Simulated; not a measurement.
**Dielectric function and optical constants of KF (Carobbiite)**

What colour and refractive index does KF (Carobbiite) have at this level of theory?

Calculated with an electronic-structure code; DFT, PBE, plane-wave PAW, default files, scalar-relativistic, independent-particle optical response without local fields.

**1. The starting structure**

It takes space group Fm-3m (No. 225, cubic). The conventional cell has a = 5.344 Å, b = 5.344 Å, c = 5.344 Å, α = 90.00°, β = 90.00°, γ = 90.00°. Nearest to K lie 6 F at 2.67 Å. F has 6 K at 2.67 Å nearest. Farther neighbours and most contacts between anions are not listed.

**2. Ground state and bands**

The self-consistent density comes first; it also tells whether there is a gap, which decides the occupations and the need for a Drude term.

This step: DFT, PBE, plane-wave PAW, default files, scalar-relativistic, ground state.

Input file input.yaml:

```yaml
crystal:
  lattice:
    - [0.0, 2.67185, 2.67185]
    - [2.67185, 0.0, 2.67185]
    - [2.67185, 2.67185, 0.0]
  atoms:
    - { symbol: K, position: [0.0, 0.0, 0.0] }
    - { symbol: F, position: [0.5, 0.5, 0.5] }
kpoints:
  mp_grid: { grid: [7, 7, 7] }
  band_path:
    path:
      - [[0.0, 0.0, 0.0], [0.5, 0.0, 0.5], [0.5, 0.25, 0.75], [0.375, 0.375, 0.75], [0.0, 0.0, 0.0], [0.5, 0.5, 0.5], [0.625, 0.25, 0.625], [0.5, 0.25, 0.75], [0.5, 0.5, 0.5], [0.375, 0.375, 0.75]]
      - [[0.625, 0.25, 0.625], [0.5, 0.0, 0.5]]
    npoints: 6
scf:
  occupations: { method: fermi_dirac, width: 0.05 }
  n_extra_bands: 6
hamiltonian:
  xc: pbe
  pseudopotentials: { kind: paw }
output:
  forces: true
  stress: true
  populations: true
  write_bands: true
  write_density: true
  write_potential: true
  elf: true
  volumetric_format: npy
```

On the command line:

```console
> dft run input.yaml --threads 4 --pin off --max-ram 8192MiB --backend cpu --events-out ev --progress --plain --runs-dir out
```

Numbers of over 12 decimals in the logs are rounded to 6 here.

Output:

```text
scf.n_extra_bands = 6 over 8 filled bands (N_el = 16.0): the run solves 14 bands
Engine: dft, aarch64-unknown-linux-gnu
Pseudopotentials: kind: paw
Pseudopotential: K, paw, valence charge 9, recommended cutoff 420 eV (normal), K.paw
Pseudopotential: F, paw, valence charge 7, recommended cutoff 420 eV (normal), F.paw
Functional definition: PBE
  parameter kappa = 0.804
  parameter beta = 0.066725
  exchange = pbe_x(kappa = kappa, mu = beta*pi^2/3)
  correlation = pbe_c(beta = beta)
Crystal: 2 atoms, lattice volume = 38.148 Å³
Basis set: ecut = 420 eV, 725 PW (Γ), exchange–correlation on 54×54×54 points (8 copies of the dense FFT grid, shifted against one another)
Bands: 14, of which v1, the nominal top of the filled ones, is band 8 counted from 1 (7 counted from 0)
Symmetry: 48 space group operations
Space group: Fm-3m (ITA 225), of the structure as read, at distance tolerance 3.4e-5 Å
k-points: 20 of 343
Non-local potential: K, projectors of the file, l = 0: 3, l = 1: 2, l = 2: 2
Non-local potential: F, projectors of the file, l = 0: 2, l = 1: 2, l = 2: 1
PAW form: soft (Blöchl's): semilocal exchange-correlation on the pseudo side does not see the compensation charge
PAW one-centre angular grid: K, 110 points (default); XC on 64 Gauss nodes
PAW one-centre angular grid: F, 110 points (default); XC on 64 Gauss nodes
Initial density: superposition of atomic densities (neutral atoms: chi_scale 0, normalization atom), corrected by the library's trained network
Initial wavefunctions: pseudopotential atomic-orbital guess
Functional: x = pbe(κ = 0.804, μ = 0.219515), c = pbe(β = 0.066725)
SCF iter   1: F=—  HF=-2348.795998 eV  |F-HF|=—  |Δ(HF+E_count)|=         —  Δρ=9.32e-4  dr2=2.00e-4  ethr=1.77e-3  ⟨swp⟩=6.2  Hψ=1757  notcnv=0
preconditioner: auto → none  [insulator: Δε(μ)=6.179 eV  Ē_g=18.614 eV  σ=0.050 eV  W_gap=1.00  n_scr=14 (ndim 8)  ℏωp=22.5 eV  f_vac=0.122  D(μ)=0.00/eV (n_scr^D=0)  ε∞_Penn≈2.5]
SCF iter   2: F=—  HF=-2348.796167 eV  |F-HF|=—  |Δ(HF+E_count)|=   1.70e-4  Δρ=1.59e-3  dr2=7.29e-4  ethr=1.25e-6  ⟨swp⟩=2.1  Hψ=599  notcnv=0  defer=4
SCF iter   3: F=—  HF=-2348.796019 eV  |F-HF|=—  |Δ(HF+E_count)|=   1.48e-4  Δρ=6.51e-4  dr2=1.38e-4  ethr=1.25e-6  ⟨swp⟩=2.0  Hψ=348  notcnv=0  defer=4
SCF iter   4: F=—  HF=-2348.795982 eV  |F-HF|=—  |Δ(HF+E_count)|=   3.73e-5  Δρ=1.74e-4  dr2=7.65e-6  ethr=8.63e-7  ⟨swp⟩=2.0  Hψ=303  notcnv=0  defer=4
SCF iter   5: F=—  HF=-2348.796048 eV  |F-HF|=—  |Δ(HF+E_count)|=   6.67e-5  Δρ=7.39e-4  dr2=1.65e-4  ethr=4.78e-8  ⟨swp⟩=2.8  Hψ=468  notcnv=0  defer=4
SCF iter   6: F=—  HF=-2348.796012 eV  |F-HF|=—  |Δ(HF+E_count)|=   3.61e-5  Δρ=3.21e-4  dr2=3.22e-5  ethr=4.78e-8  ⟨swp⟩=2.0  Hψ=388  notcnv=0  defer=4
SCF iter   7: F=—  HF=-2348.796004 eV  |F-HF|=—  |Δ(HF+E_count)|=   7.83e-6  Δρ=1.15e-4  dr2=4.12e-6  ethr=4.78e-8  ⟨swp⟩=2.0  Hψ=388  notcnv=0  defer=4
SCF iter   8: F=—  HF=-2348.796003 eV  |F-HF|=—  |Δ(HF+E_count)|=   1.08e-6  Δρ=2.92e-5  dr2=2.63e-7  ethr=2.57e-8  ⟨swp⟩=2.0  Hψ=298  notcnv=0  defer=4
SCF iter   9: F=-2348.796003 eV  HF=-2348.796003 eV  |F-HF|=3.50e-8  |Δ(HF+E_count)|=   6.20e-8  Δρ=1.13e-5  dr2=3.94e-8  ethr=6.25e-10  ⟨swp⟩=8.4  Hψ=1715  notcnv=0
SCF 1 converged in 9 iterations: F = -2348.796003 eV  dr2 = 3.94e-8
  greatest PAW one-centre occupation: 0.988 electrons in one spin orbital (limit 2), on the K atom at site 0 (counted from 0), in its partial waves of l = 0
NSCF: frozen V_eff on 62 k-points
SCF converged after 9 iterations
Free energy (F): -2348.796003 eV
Harris-Foulkes:  -2348.796003 eV  (|F-HF|=3.50e-8)
Internal energy: -2348.796003 eV  (E = F + TS)
E sigma→0 (E₀):  -2348.796003 eV
Fermi energy:    4.650275 eV
--- Per-component energies (eV) ---
  E_band       = -125.163431
  E_kinetic    = 462.342367
  E_local      = -1111.071254  (includes V_loc(G=0)·N_el)
  E_nonlocal   = 85.952637
  E_hartree    = 400.710331
  E_xc         = -216.472388
  E_vxc        = -269.093675  (∫ρ·V_xc dr)
  E_paw        = -982.197824  (= ΣΔE_a)
  E_vpaw       = -94.711180  (= ΣTr[D̂ρ^β])
  E_aug_tail   = 0.002067  (compensation charges beyond the density's cutoff)
  E_ewald      = -988.061939
  E_smearing   = -0.000000  (= −TS)
  E_closure    = -0.000000  (closes the sum)
  Σ components = -2348.796003   (vs F -2348.796003, Δ=0.00e0)
--- Forces (eV/Å), atoms counted from 1 ---
  atom   1  K     -0.00000000     0.00000000    -0.00000000
  atom   2  F      0.00000000    -0.00000000     0.00000000
  max |Σ_I F_I| component: 5.19e-29 eV/Å
--- Stress (GPa, compression-positive) ---
        1.380120       0.000000       0.000000
        0.000000       1.380120      -0.000000
       -0.000000      -0.000000       1.380120
  P = ⅓ Tr σ = 1.3801 GPa (13.801 kbar)
--- Band table (eV; the first three rows and the last of 20) ---
  k-point 0: bands = [... 4 lower, -7.9124, 1.4612, 1.4612, 1.4612, 7.6430, 12.1368, 12.1368, 12.1368, ... 2 higher]
  k-point 1: bands = [... 4 lower, -7.9194, 1.2840, 1.3934, 1.3934, 8.1997, 11.8348, 12.4019, 12.4019, ... 2 higher]
  k-point 2: bands = [... 4 lower, -7.9349, 0.9413, 1.2452, 1.2452, 9.5034, 11.5185, 13.0060, 13.0060, ... 2 higher]
  k-point 19: bands = [... 4 lower, -8.0067, 1.0480, 1.2708, 1.2853, 10.8653, 11.5795, 12.6929, 14.8584, ... 2 higher]
--- Löwdin populations: 2 sites ---
  site symbol       q [e]
     0      K      8.1417
     1      F      7.7801
  spilling = 0.004886 (of n_electrons = 16.000000)
```

Elapsed: 0.99 s, on 4 threads of Arm Neoverse V2, shared host; peak memory 0.28 GiB; 2 s of CPU time.

Read-outs, printed or worked out from the files:

- free energy: -2348.7960 eV
- Fermi energy: 4.650 eV
- gap by band count: 6.182 eV
- electrons: 16
- symmetry operations: 48
- pressure: 1.380 GPa
- gap on the k-mesh: 6.182 eV
- volume: 38.15 Å³
- gap on the path: 6.182 eV
- least direct gap on the path: 6.182 eV

There is a gap, 6.18 eV on the path, so no carriers' term is needed. The cell is left with a pressure of 1.4 GPa, as it stands unrelaxed at this level.

Electronic bands along the path, in eV, zero at the Fermi level; v1 is the highest filled band, c1 the lowest empty one:

```csv
point,v3,v2,v1,c1,c2,c3,c4
Γ,-3.19,-3.19,-3.19,2.99,7.49,7.49,7.49
halfway,-3.67,-3.24,-3.24,4.80,5.99,8.92,8.92
X,-3.40,-3.25,-3.25,5.03,7.12,8.62,10.31
halfway,-3.42,-3.39,-3.28,5.45,7.53,7.86,10.29
W,-3.59,-3.35,-3.35,6.55,6.55,8.00,10.15
halfway,-3.56,-3.37,-3.36,5.99,7.20,7.93,10.23
K,-3.53,-3.38,-3.38,5.77,7.54,7.88,10.31
halfway,-3.73,-3.46,-3.27,5.04,6.64,8.43,8.52
Γ,-3.19,-3.19,-3.19,2.99,7.49,7.49,7.49
halfway,-3.62,-3.37,-3.37,4.50,6.90,8.20,8.20
L,-3.98,-3.54,-3.54,5.89,7.42,8.85,8.85
halfway,-3.80,-3.49,-3.46,6.12,7.04,8.57,9.28
U,-3.53,-3.38,-3.38,5.77,7.54,7.88,10.31
halfway,-3.56,-3.37,-3.36,5.99,7.20,7.93,10.23
W,-3.59,-3.35,-3.35,6.55,6.55,8.00,10.15
halfway,-3.76,-3.47,-3.44,6.22,6.91,8.47,9.47
L,-3.98,-3.54,-3.54,5.89,7.42,8.85,8.85
halfway,-3.80,-3.49,-3.46,6.12,7.04,8.57,9.28
K,-3.53,-3.38,-3.38,5.77,7.54,7.88,10.31
jump to U,-3.53,-3.38,-3.38,5.77,7.54,7.88,10.31
halfway,-3.40,-3.33,-3.29,5.24,7.35,8.22,10.32
X,-3.40,-3.25,-3.25,5.03,7.12,8.62,10.31
```

The electronic bands as a text plot (rows in eV, shown from -4.0 to 9.0 only):

```
    8.7 |    +  +++        ++++        ++++++        +++++++    +
    8.2 |  ++      + +++  +  +++      +      ++  ++++       +  +
    7.6 |++         +   ++      ++++++   +     ++       +    ++
    7.1 | +      +++ + +  +    +++ ++++++ +++++ ++   +++ ++++  ++
    6.6 |  ++   +     +    ++++                   +++
    6.0 |    +++    ++ ++++++           ++++++++++   +++++++++
    5.5 |     ++   +                   +                      ++
    4.9 |    +  +++          ++                                 +
    4.4 |                             +
    3.9 |  ++                  +    ++
    3.3 | +                     ++ +
    2.8 |+                        +
    2.2 |
    1.7 |
    1.2 |
    0.6 |
    0.1 |
   -0.5 |
   -1.0 |
   -1.5 |
   -2.1 |
   -2.6 |
   -3.2 |******************************      ********       *****
   -3.7 |  ******   ************      *************************
         Γ       X    W  K        Γ      L     U  W     L   K|U X
```

Electrostatic potential energy in the ac plane of the conventional cell at fractional y = 0.000, with atoms of K and F within 0.2 Å of it. With pseudopotentials it is smooth inside the atoms' cores, unlike the true potential.

Ten even steps from '_' (-42 eV) to '@' (9 eV), each cell a mean:
```
__..**%%@@@@--__..##@@@@##--__
::++##@@@@@@%%**##@@@@@@%%**--
##%%@@@@@@@@@@@@@@@@@@@@@@%%##
@@@@@@@@@@@@@@@@@@@@@@@@@@@@@@
@@@@@@@@@@@@%%##%%%%@@@@@@@@@@
**%%@@@@@@##++----**%%@@@@@@##
..==@@@@%%**..____--%%@@@@##..
__::@@@@%%++______--##@@@@**__
::**@@@@@@**::__..++%%@@@@%%--
@@@@@@@@@@%%**++**##@@@@@@@@@@
@@@@@@@@@@@@@@%%%%@@@@@@@@@@@@
%%@@@@@@@@@@@@@@@@@@@@@@@@@@%%
++##%%@@@@@@@@@@@@@@@@@@@@##**
..--##@@@@@@**::==%%@@@@%%++..
__..++%%@@@@::__..**@@@@##::__
```

ELF in the ac plane of the conventional cell at fractional y = 0.000, with atoms of K and F within 0.2 Å of it. It is the smooth field of the valence electrons, not physical close to the nuclei.

Ten even steps from '_' (0.01) to '@' (0.86), each cell a mean:
```
%%@@%%::..##@@##%%%%==..**@@@@
@@@@##....++%%@@%%##--__==%%@@
**++::____::======--..__..==**
..____________....__________..
==--::____::++****==..__..--==
%%%%++....##@@@@@@%%==__--##%%
##@@##..::%%@@%%@@@@**..==%%%%
**@@##..--@@@@##%%@@**..==@@##
@@@@**..::%%@@@@@@@@++__==%%@@
##**==__..++%%@@%%##::__::++##
::..______..::--::..______....
--::________........______..::
@@%%==____==**####++::__::##%%
@@@@%%::..**@@@@@@%%--__++@@@@
##@@@@--::##@@**##%%==..**@@%%
```

**3. Spectrum**

With the density converged, the vertical transitions are summed over the zone.

This step: DFT, PBE, plane-wave PAW, default files, scalar-relativistic, independent-particle optical response without local fields.

input.yaml, the sections that differ from step 2:

```yaml
kpoints:
  mp_grid: { grid: [7, 7, 7] }
scf:
  occupations: { method: fixed }
output:
  optics:
    e_range: [0, 22]
    de: 0.05
    sigma: 0.1
    nscf_kmesh: { grid: [12, 12, 12] }
    bands: { spectra_wanted_up_to: 22 }
# crystal, hamiltonian: as in step 2
```

Output:

```text
[...]
Crystal: 2 atoms, lattice volume = 38.148 Å³
Basis set: ecut = 420 eV, 725 PW (Γ)
Bands: 12, of which v1, the nominal top of the filled ones, is band 8 counted from 1 (7 counted from 0)
Symmetry: 48 space group operations
[...]
k-points: 20 of 343
[...]
SCF iter   1: F=—  HF=-2348.796154 eV  |F-HF|=—  |Δ(HF+E_count)|=         —  Δρ=6.50e-4  dr2=7.63e-5  ethr=1.77e-3  ⟨swp⟩=4.2  Hψ=1292  notcnv=0  defer=31
[...]
SCF iter   9: F=-2348.796072 eV  HF=-2348.796072 eV  |F-HF|=6.82e-12  |Δ(HF+E_count)|=  3.35e-10  Δρ=1.64e-7  dr2=8.10e-12  ethr=1.00e-12  ⟨swp⟩=2.8  Hψ=1042  notcnv=0
SCF 1 converged in 9 iterations: F = -2348.796072 eV  dr2 = 8.10e-12
[...]
NSCF: frozen V_eff on 72 k-points
[...]
output.optics: what the bands over the 27 summed would add to eps1, eps2 and the energy-loss function is held between a lower and an upper bound (6 Lanczos steps). eps1, eps2 and their loss function (loss_summed_bands) are given on every row as the summed bands alone make them. Along an axis, on a row where the two bounds hold the loss function to about 1 % of the greater of itself and 0.5 % of |1/eps|, its cell (loss_completed) is given, with the completed eps1 and eps2 that it is formed of (a cell that is left empty reads nan in the table and null in the record). The two bounds hold it so along every axis on all 441 rows up to 22.000 eV. [rest of the remark cut]
SCF converged after 9 iterations
Free energy (F): -2348.796072 eV
[...]
Internal energy: -2348.796072 eV  (E = F + TS)
E sigma→0 (E₀):  -2348.796072 eV
Fermi energy:    1.461647 eV
[...]
--- Band table (eV; the first three rows and the last of 20) ---
  k-point 0: bands = [... 4 lower, -7.9126, 1.4616, 1.4616, 1.4616, 7.6431, 12.1368, 12.1368, 12.1368]
  k-point 1: bands = [... 4 lower, -7.9196, 1.2844, 1.3938, 1.3938, 8.1998, 11.8348, 12.4019, 12.4019]
  k-point 2: bands = [... 4 lower, -7.9351, 0.9417, 1.2456, 1.2456, 9.5035, 11.5186, 13.0060, 13.0060]
  k-point 19: bands = [... 4 lower, -8.0069, 1.0484, 1.2712, 1.2857, 10.8653, 11.5796, 12.6929, 14.8583]
```

The job ended after 3.2 s (4 threads; peak memory 0.62 GiB; 11 s of CPU time).

This step gave:

```
electronic dielectric constant ε∞, mean over x, y and z (by symmetry where fewer were run) : 2.105
absorption onset, first axis (α over 10⁴ cm⁻¹, or the direct gap if that lies higher)      : 6.181 eV
main peak of Im epsilon, first axis                                                        : 21.28 eV
least direct gap on the mesh                                                               : 6.181 eV
bands summed                                                                               : 27
spectra valid up to                                                                        : 31.58 eV
program's estimate of the k-sum error in Im epsilon                                        : 0.16 %
electrons in the f-sum                                                                     : 9.302
```

The Im ε, any direction has structure finer than the step of the table below, so its rows give means over 0.5 eV, whole bins alone (the curve runs from 0 to 22 eV). Peaks (eV: height): 10.40: 2.06, 11.80: 1.67, 13.55: 1.42, 15.05: 1.10, 18.80: 3.30, 21.30: 4.74.

The Im ε, any direction by photon energy; means over each step:

```csv
photon energy (eV),"Im ε, any direction"
5.5,0
6.0,0.0183
6.5,0.267
7.0,0.412
7.5,0.494
8.0,0.564
8.5,0.873
9.0,1.14
9.5,1.38
10.0,1.61
10.5,1.67
11.0,0.501
11.5,1.22
12.0,1.25
12.5,0.793
13.0,1.01
13.5,1.20
14.0,0.737
14.5,0.238
15.0,0.734
15.5,0.572
16.0,0.756
16.5,0.437
17.0,0.410
17.5,0.469
18.0,1.13
18.5,2.49
19.0,2.63
19.5,2.14
20.0,0.976
20.5,0.910
21.0,2.81
21.5,3.03
```

Table of Re ε, any direction by photon energy:

photon energy (eV), Re ε, any direction and a bar from the least value:
```
        0       2.11 #############
        1       2.11 #############
        2       2.13 #############
        3       2.17 ##############
        4       2.23 ##############
        5       2.33 ################
        6       2.57 ##################
        7       2.68 ####################
        8       2.73 ####################
        9       2.71 ####################
       10       2.21 ##############
       11       1.53 ######
       12       1.19 ##
       13       1.75 #########
       14       1.20 ##
       15       1.95 ###########
       16       1.73 ########
       17       2.19 ##############
       18       3.29 ###########################
       19       1.19 ##
       20       1.03 
       21       3.54 ##############################
       22       1.05
```

Values under 1 per cm are given as 1. Absorption coefficient, any direction against photon energy:

photon energy (eV), log10 absorption coefficient, any direction (1/cm) and a bar:
```
     0.00        0.0 
     1.00        0.0 
     2.00        0.0 
     3.00        0.0 
     4.00        0.0 
     5.00        0.0 
     6.00        1.8 #########
     7.00        5.0 ########################
     8.00        5.1 #########################
     9.00        5.5 ##########################
    10.00        5.7 ###########################
    11.00        5.2 #########################
    12.00        5.8 ############################
    13.00        5.7 ###########################
    14.00        5.7 ###########################
    15.00        5.8 ############################
    16.00        5.7 ###########################
    17.00        5.4 ##########################
    18.00        5.8 ###########################
    19.00        6.2 ##############################
    20.00        5.9 ############################
    21.00        6.2 #############################
    22.00        6.3 ##############################
```

The loss function −Im 1/ε at q → 0, any direction has structure finer than the step of the table below, so its rows give means over 0.5 eV, whole bins alone (the curve runs from 0 to 22 eV). Peaks (eV: height): 10.70: 0.487, 12.05: 0.432, 13.65: 0.455, 15.10: 0.308, 16.05: 0.222, 19.85: 0.627, 21.60: 0.481.

The loss function −Im 1/ε at q → 0, any direction by energy loss; means over each step:

```csv
energy loss (eV),"loss function −Im 1/ε at q → 0, any direction"
5.5,0
6.0,0.00248
6.5,0.0357
7.0,0.0561
7.5,0.0669
8.0,0.0717
8.5,0.0977
9.0,0.132
9.5,0.166
10.0,0.209
10.5,0.372
11.0,0.213
11.5,0.184
12.0,0.364
12.5,0.217
13.0,0.247
13.5,0.343
14.0,0.373
14.5,0.105
15.0,0.191
15.5,0.142
16.0,0.207
16.5,0.124
17.0,0.0827
17.5,0.0667
18.0,0.0917
18.5,0.152
19.0,0.298
19.5,0.392
20.0,0.450
20.5,0.160
21.0,0.141
21.5,0.353
```

The reflectivity at normal incidence, any direction has structure finer than the step of the table below, so its rows give means over 1 eV, whole bins alone (the curve runs from 0 to 22 eV). Peaks (eV: height): 10.4: 10.8, 11.8: 8.41, 13.6: 6.98, 15.0: 5.60, 18.8: 17.4, 21.4: 28.2.

The reflectivity at normal incidence, any direction by photon energy; means over each step:

```csv
photon energy (eV),"reflectivity at normal incidence, any direction (%)"
1,3.41
2,3.50
3,3.66
4,3.92
5,4.37
6,5.48
7,6.12
8,6.77
9,7.95
10,9.03
11,4.84
12,5.67
13,4.90
14,3.04
15,3.33
16,3.48
17,4.17
18,9.71
19,14.5
20,6.99
21,16.3
```

[end of part 1 of 2]

[Logs are printed without paths, hosts, clocks, repeated set-up lines and the standing remarks that a program may print on its own settings, such as how far it seeks lower states.]

[Hosts, paths, dates, database ids (printed as entryN), source tags and the programs' standing remarks are cut or masked in the printed files.]
